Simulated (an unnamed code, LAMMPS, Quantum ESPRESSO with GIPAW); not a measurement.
# Melt-quench, DFT and GIPAW on a model amorphous zirconia, part 3 of 3

LAMMPS, the unnamed code and Quantum ESPRESSO with GIPAW; PBE.

So far. Step 3 (Field gradients): The largest coupling is 67.3 MHz, on Zr5 (Zr[6]).

## (5) Shieldings

Level of this step: DFT, PBE, plane-wave PAW (pslibrary 1.0.0 recipes), scalar-relativistic, GIPAW shieldings (Quantum ESPRESSO with GIPAW).

A weak, long-wave magnetic field induces currents, and the field that they make at each nucleus is its shielding.

File nmr.in:

```
&inputgipaw
  job = 'nmr'
  prefix = 'x'
  tmp_dir = './tmp/'
  restart_mode = 'from_scratch'
  verbosity = 'low'
  q_gipaw = 0.01
  spline_ps = .true.
  conv_threshold = 1.0d-12
  use_nmr_macroscopic_shape = .false.
  pawproj(1) = .true.
  pawproj(2) = .true.
/
```

Run with:

```console
mpirun -np 4 gipaw.x -in nmr.in > nmr.out
```

The log of the run:

```text
[banner, memory and clock lines left out]
[a note of our patched build left out]

     Parallelizing q-star over 1 images

     IMPORTANT: XC functional enforced from input :
     Exchange-correlation= PBE
                           (   1   4   3   4   0   0   0)
     Any further DFT definition will be discarded
     Please, verify this is what you really want

     Check: negative core charge=   -0.000005
[...]
projs nearly linearly dependent: l=0  n1,n2= 1, 2  s=  0.99376264
[...]
alpha_pv=     95.8564 eV

     spline_ps is .false., expect some extrapolation errors

     q-space interpolation up to    60.00 Rydberg

     GIPAW job: nmr
     NMR macroscopic correction: no
[...]
Computing the magnetic susceptibility     isolve=0    ethr=  0.1000E-11
     Starting from scratch
     k-point #    1 of     4      pool #  1
[...]
End of magnetic susceptibility calculation

     f-sum rule (1st term):
          -298.0305         -0.0101         -0.0051
            -0.0098       -298.0276         -0.0128
            -0.0053         -0.0125       -298.0338

     f-sum rule (2nd term):
            -3.9977          0.0103          0.0054
             0.0103         -4.0030          0.0127
             0.0052          0.0129         -4.0107

     f-sum rule (should be  -302.0580):
          -302.0281          0.0002          0.0003
             0.0005       -302.0306         -0.0001
            -0.0001          0.0004       -302.0445

[... susceptibilities left out ...]
     Contributions to the NMR chemical shifts: -------------------------------

     Macroscopic shape contribution in ppm:                    0.00
             0.0000          0.0000          0.0000
             0.0000          0.0000          0.0000
             0.0000          0.0000          0.0000

     Core contribution in ppm:

     Atom  1  Zr  pos: (  0.350342  0.488700  0.447045)  core sigma:        3668.09
     Atom  2  Zr  pos: (  0.724273  0.340875  0.571500)  core sigma:        3668.09
     Atom  3  Zr  pos: (  0.408192  0.216666  0.131974)  core sigma:        3668.09
     Atom  4  Zr  pos: (  0.392600  0.014566  0.691663)  core sigma:        3668.09
     Atom  5  Zr  pos: (  0.929903  0.465653  0.189140)  core sigma:        3668.09
[...]
Atom 12  Zr  pos: (  0.230468  0.790149  0.068261)  core sigma:        3668.09
     Atom 13  O   pos: (  0.423876  0.811007  0.891917)  core sigma:         271.07
     Atom 14  O   pos: (  0.512301  0.423500  1.007877)  core sigma:         271.07
     Atom 15  O   pos: (  0.845758  0.511730  0.757347)  core sigma:         271.07
     Atom 16  O   pos: (  0.278119  0.172043  0.918179)  core sigma:         271.07
     Atom 17  O   pos: (  0.170289  0.900611  0.608124)  core sigma:         271.07
[...]
Atom 36  O   pos: (  0.919028  0.294459  1.018801)  core sigma:         271.07

     Bare contribution in ppm:

     Atom  1  Zr  pos: (  0.350342  0.488700  0.447045)  bare sigma:         -42.10
[...]
Atom  2  Zr  pos: (  0.724273  0.340875  0.571500)  bare sigma:         -33.51
[...]
Atom  3  Zr  pos: (  0.408192  0.216666  0.131974)  bare sigma:         -39.83
[...]
Atom  4  Zr  pos: (  0.392600  0.014566  0.691663)  bare sigma:         -36.32
[...]
Atom  5  Zr  pos: (  0.929903  0.465653  0.189140)  bare sigma:         -44.98
[...]
Atom 12  Zr  pos: (  0.230468  0.790149  0.068261)  bare sigma:         -50.86
[...]
Atom 13  O   pos: (  0.423876  0.811007  0.891917)  bare sigma:         -59.13
[...]
Atom 14  O   pos: (  0.512301  0.423500  1.007877)  bare sigma:         -98.55
[...]
Atom 15  O   pos: (  0.845758  0.511730  0.757347)  bare sigma:         -39.09
[...]
Atom 12  Zr  pos: (  0.230468  0.790149  0.068261)  Total sigma:        1447.57
[...]
Zr     12    anisotropy:    404.13    eta:    0.6439
[...]
Atom 13  O   pos: (  0.423876  0.811007  0.891917)  Total sigma:        -190.93
[...]
O      13    anisotropy:    193.36    eta:    0.5225
[...]
Atom 14  O   pos: (  0.512301  0.423500  1.007877)  Total sigma:        -320.56
[...]
O      14    anisotropy:    739.68    eta:    0.3926
[...]
Atom 15  O   pos: (  0.845758  0.511730  0.757347)  Total sigma:        -119.75
[...]
O      15    anisotropy:    122.52    eta:    0.6152
[...]
Atom 16  O   pos: (  0.278119  0.172043  0.918179)  Total sigma:        -233.29
[...]
O      16    anisotropy:    279.03    eta:    0.7802
[...]
Atom 17  O   pos: (  0.170289  0.900611  0.608124)  Total sigma:        -210.17
[...]
O      17    anisotropy:    155.11    eta:    0.6277
[...]
Atom 18  O   pos: (  0.537782  0.911681  0.500144)  Total sigma:        -323.62
[...]
O      18    anisotropy:    777.48    eta:    0.2864
[...]
Atom 19  O   pos: (  0.531933  0.314105  0.363567)  Total sigma:        -209.44
[...]
O      19    anisotropy:   -100.20    eta:    0.5089
[...]
Atom 20  O   pos: (  0.876546  0.266560  0.364662)  Total sigma:        -234.10
[...]
O      20    anisotropy:    -47.63    eta:    0.8279
[...]
Atom 21  O   pos: (  0.939755  0.192188  0.694343)  Total sigma:        -119.49
[...]
O      21    anisotropy:   -146.40    eta:    0.8924
[...]
Atom 22  O   pos: (  0.632080  1.025381  0.118882)  Total sigma:        -192.08
[...]
O      22    anisotropy:    112.48    eta:    0.9023
[...]
Atom 23  O   pos: (  0.024747  0.911361  1.007199)  Total sigma:        -316.04
[...]
O      23    anisotropy:    703.92    eta:    0.3234
[...]
Atom 24  O   pos: (  0.155405  0.544761  0.625326)  Total sigma:        -182.86
[...]
O      24    anisotropy:    -78.48    eta:    0.2991
[...]
Atom 25  O   pos: (  0.127575  0.559499  1.018446)  Total sigma:        -239.17
[...]
O      25    anisotropy:   -267.81    eta:    0.7399
[...]
Atom 26  O   pos: (  0.778332  0.841532  0.780372)  Total sigma:        -213.82
[...]
O      26    anisotropy:    272.40    eta:    0.9123
[...]
Atom 27  O   pos: (  0.260772  1.004435  0.236871)  Total sigma:        -233.58
[...]
O      27    anisotropy:    261.03    eta:    0.7937
[...]
Atom 28  O   pos: (  0.745792  0.647177  0.100970)  Total sigma:        -214.19
[...]
O      28    anisotropy:   -210.64    eta:    0.5039
[...]
Atom 29  O   pos: (  0.262004  0.227295  0.586211)  Total sigma:        -123.97
[...]
O      29    anisotropy:    140.51    eta:    0.7096
[...]
Atom 30  O   pos: (  0.608686  0.167066  0.741576)  Total sigma:        -228.60
[...]
O      30    anisotropy:    251.92    eta:    0.9089
[...]
Atom 31  O   pos: (  0.387723  0.676704  0.268203)  Total sigma:        -235.24
[...]
O      31    anisotropy:    495.87    eta:    0.2540
[...]
Atom 32  O   pos: (  0.825611  0.598525  0.422738)  Total sigma:        -120.01
[...]
O      32    anisotropy:   -209.66    eta:    0.2016
[...]
Atom 33  O   pos: (  0.190471  0.343380  0.271627)  Total sigma:        -131.52
[...]
O      33    anisotropy:   -188.34    eta:    0.6042
[...]
Atom 34  O   pos: (  0.529439  0.523645  0.640289)  Total sigma:        -182.06
[...]
O      34    anisotropy:    181.47    eta:    0.8878
[...]
Atom 35  O   pos: (  0.907380  0.914510  0.406043)  Total sigma:        -225.34
[...]
O      35    anisotropy:   -105.81    eta:    0.9762
[...]
Atom 36  O   pos: (  0.919028  0.294459  1.018801)  Total sigma:        -221.73
[...]
O      36    anisotropy:    314.93    eta:    0.4501
[...]
```

This build of gipaw.x prints that it isn't audited and that its numbers are no references by themselves.

The f-sum rule, a check on cutoff and mesh, is missed by at most 0.030 electrons on its diagonal, or 8.3e-4 an atom.

## (6) NMR parameters atom by atom

A spectrum shows classes of sites and no single atoms, so each atom is labelled by its neighbours.

The shieldings hold no macroscopic shape term. Neighbours count within bond cut-offs, each next neighbour once, also across a shared edge; Qn counts bridges to any network cation, and angles are those at anions between two network cations; modifiers count anions within a fixed reach (Li 2.6, Na and Ca 3.0, Sr 3.2, Ba 3.4, K 3.45 Å to O), and bonds to H stay out of an anion's mean; (×n) marks like atoms. Qn is a tetrahedron with n bridging anions; a number in brackets is a coordination number. C_Q is for 17O and 91Zr.

| atom | surroundings | further | mean bond (Å) | bridge angle (°) | σ_iso (ppm) | span (ppm) | C_Q (MHz) | η_Q |
| --- | --- | --- | --- | --- | --- | --- | --- | --- |
| Zr1 | Zr[6] | next 10 Zr (an anion bridges three) (a shared edge) | 2.120 | - | 1532 | 524 | 32.9 | 0.92 |
| Zr2 | Zr[7] | next 10 Zr (an anion bridges three) (a shared edge) | 2.180 | - | 1664 | 582 | -39.6 | 0.95 |
| Zr3 | Zr[6] | next 10 Zr (an anion bridges three) (a shared edge) | 2.142 | 174 | 1615 | 247 | -39.4 | 0.70 |
| Zr4 | Zr[6] | next 10 Zr (an anion bridges three) (a shared edge) | 2.132 | 176 | 1622 | 138 | -17.78 | 0.84 |
| Zr5 | Zr[6] | next 10 Zr (an anion bridges three) (a shared edge) | 2.129 | - | 1506 | 221 | -67.3 | 0.45 |
| Zr6 | Zr[6] | next 10 Zr (an anion bridges three) (a shared edge) | 2.122 | 171 | 1637 | 175 | -31.3 | 0.65 |
| Zr7 | Zr[6] | next 9 Zr (an anion bridges three) (a shared edge) | 2.121 | - | 1485 | 778 | -45.4 | 0.27 |
| Zr8 | Zr[7] | next 10 Zr (an anion bridges three) (a shared edge) | 2.199 | - | 1672 | 723 | 38.5 | 0.64 |
| Zr9 | Zr[7] | next 10 Zr (an anion bridges three) (a shared edge) | 2.181 | - | 1646 | 620 | 31.5 | 0.45 |
| Zr10 | Zr[6] | next 10 Zr (an anion bridges three) (a shared edge) | 2.117 | 174 | 1612 | 201 | -28.0 | 0.48 |
| Zr11 | Zr[6] | next 10 Zr (an anion bridges three) (a shared edge) | 2.185 | 176 | 1565 | 381 | 63.5 | 0.45 |
| Zr12 | Zr[5] | next 9 Zr (an anion bridges three) | 2.075 | 171 | 1448 | 491 | -63.5 | 0.53 |
| O13 | O on 3 (ZrZrZr) | - | 2.112 | - | -190.9 | 227.0 | 1.24 | 0.53 |
| O14 | bridging Zr-O-Zr | - | 1.978 | 174 | -320.6 | 836.5 | 1.53 | 0.97 |
| O15 | O on 4 (ZrZrZrZr) | - | 2.225 | - | -119.8 | 147.6 | -1.02 | 0.87 |
| O16 | O on 3 (ZrZrZr) | - | 2.160 | - | -233.3 | 351.6 | 2.23 | 0.59 |
| O17 | O on 3 (ZrZrZr) | - | 2.136 | - | -210.2 | 187.6 | -1.18 | 0.95 |
| O18 | bridging Zr-O-Zr | - | 1.979 | 176 | -323.6 | 851.7 | 1.46 | 0.77 |
| O19 | O on 3 (ZrZrZr) | - | 2.132 | - | -209.4 | 117.2 | -1.71 | 0.10 |
| O20 | O on 3 (ZrZrZr) | - | 2.064 | - | -234.1 | 60.8 | 0.72 | 0.46 |
| O21 | O on 4 (ZrZrZrZr) | - | 2.230 | - | -119.5 | 190.0 | 1.25 | 0.84 |
| O22 | O on 3 (ZrZrZr) | - | 2.149 | - | -192.1 | 146.3 | 1.14 | 0.50 |
| O23 | bridging Zr-O-Zr | - | 1.980 | 171 | -316.0 | 779.8 | 1.56 | 0.88 |
| O24 | O on 3 (ZrZrZr) | - | 2.086 | - | -182.9 | 86.3 | 1.20 | 0.80 |
| O25 | O on 3 (ZrZrZr) | - | 2.168 | - | -239.2 | 333.9 | -3.00 | 0.92 |
| O26 | O on 3 (ZrZrZr) | - | 2.114 | - | -213.8 | 355.2 | 1.80 | 0.57 |
| O27 | O on 3 (ZrZrZr) | - | 2.118 | - | -233.6 | 330.1 | 2.17 | 0.20 |
| O28 | O on 3 (ZrZrZr) | - | 2.118 | - | -214.2 | 246.0 | 1.63 | 0.83 |
| O29 | O on 4 (ZrZrZrZr) | - | 2.222 | - | -124.0 | 173.7 | -1.22 | 0.06 |
| O30 | O on 3 (ZrZrZr) | - | 2.120 | - | -228.6 | 328.2 | 1.89 | 0.53 |
| O31 | O on 3 (ZrZrZr) | - | 2.223 | - | -235.2 | 537.8 | -2.60 | 0.98 |
| O32 | O on 4 (ZrZrZrZr) | - | 2.268 | - | -120.0 | 223.8 | 0.99 | 0.15 |
| O33 | O on 4 (ZrZrZrZr) | - | 2.252 | - | -131.5 | 226.3 | -1.80 | 0.64 |
| O34 | O on 3 (ZrZrZr) | - | 2.099 | - | -182.1 | 235.2 | 0.72 | 0.79 |
| O35 | O on 3 (ZrZrZr) | - | 2.121 | - | -225.3 | 140.2 | 1.17 | 0.81 |
| O36 | O on 3 (ZrZrZr) | - | 2.093 | - | -221.7 | 362.2 | 1.47 | 0.85 |

Gathered by surroundings (P_Q = |C_Q| (1 + η²/3)^½):

| nucleus | surroundings | atoms | scale | mean (ppm) | range (ppm) | mean P_Q (MHz) |
| --- | --- | --- | --- | --- | --- | --- |
| 17O | bridging Zr-O-Zr | 3 | σ_iso | -320.1 | -323.6 to -316.0 | 1.70 |
| 17O | O on 3 (ZrZrZr) | 16 | σ_iso | -215.4 | -239.2 to -182.1 | 1.75 |
| 17O | O on 4 (ZrZrZrZr) | 5 | σ_iso | -122.9 | -131.5 to -119.5 | 1.33 |
| 91Zr | Zr[5] | 1 | σ_iso | 1448 | - | 66.44 |
| 91Zr | Zr[6] | 8 | σ_iso | 1572 | 1485 to 1637 | 42.89 |
| 91Zr | Zr[7] | 3 | σ_iso | 1661 | 1646 to 1672 | 39.59 |

## (7) Summary of results

| Item | Value |
| --- | --- |
| non-bridging anions per network cation | 0.00 |
| 17O, bridging Zr-O-Zr | 3 atoms, mean σ_iso -320.1 ppm, mean P_Q 1.70 MHz |
| 17O, O on 3 (ZrZrZr) | 16 atoms, mean σ_iso -215.4 ppm, mean P_Q 1.75 MHz |
| 17O, O on 4 (ZrZrZrZr) | 5 atoms, mean σ_iso -122.9 ppm, mean P_Q 1.33 MHz |
| 91Zr, Zr with 5 neighbours | 1 atom, mean σ_iso 1448 ppm, mean P_Q 66.44 MHz |
| 91Zr, Zr with 6 neighbours | 8 atoms, mean σ_iso 1572 ppm, mean P_Q 42.89 MHz |
| 91Zr, Zr with 7 neighbours | 3 atoms, mean σ_iso 1661 ppm, mean P_Q 39.59 MHz |

What this shows: The 36 atoms fall into 6 classes of surroundings; 17O covers σ_iso -323.6 to -119.5 ppm over bridging Zr-O-Zr, O on 3 (ZrZrZr) and O on 4 (ZrZrZrZr). The cell grew by 1.7 % in volume. Not shown: 1 further run without a result: gipaw.x (a loose response threshold) reached its time limit. A cell this small, quenched at 100 K/ps, samples local units but gives no reliable shares of them. In tests on four oxide crystals this set-up gave field gradients 4 to 9 % above those of a second PAW code at oxygen, and 6 % below at Al in corundum. Semilocal functionals place the empty d states of Zr too low, which deshields neighbouring O and F too much. The k mesh (2×2×2, shifted) is coarse and was not converged for this cell.

[Banner, clock, file and message-heading lines were taken out of the pw.x and gipaw.x logs.]

[Logs are printed without paths, hosts, clocks, repeated set-up lines and the standing remarks that a program may print on its own settings, such as how far it seeks lower states.]

[Hosts, paths, dates, database ids (printed as entryN), source tags and the programs' standing remarks are cut or masked in the printed files.]

[Where a shifted k mesh is named, it is that of the shielding runs; field gradients and relaxations by the unnamed code can have run on the unshifted mesh.]

[This study's Quantum ESPRESSO runs used a patched development version (8.0dev).]
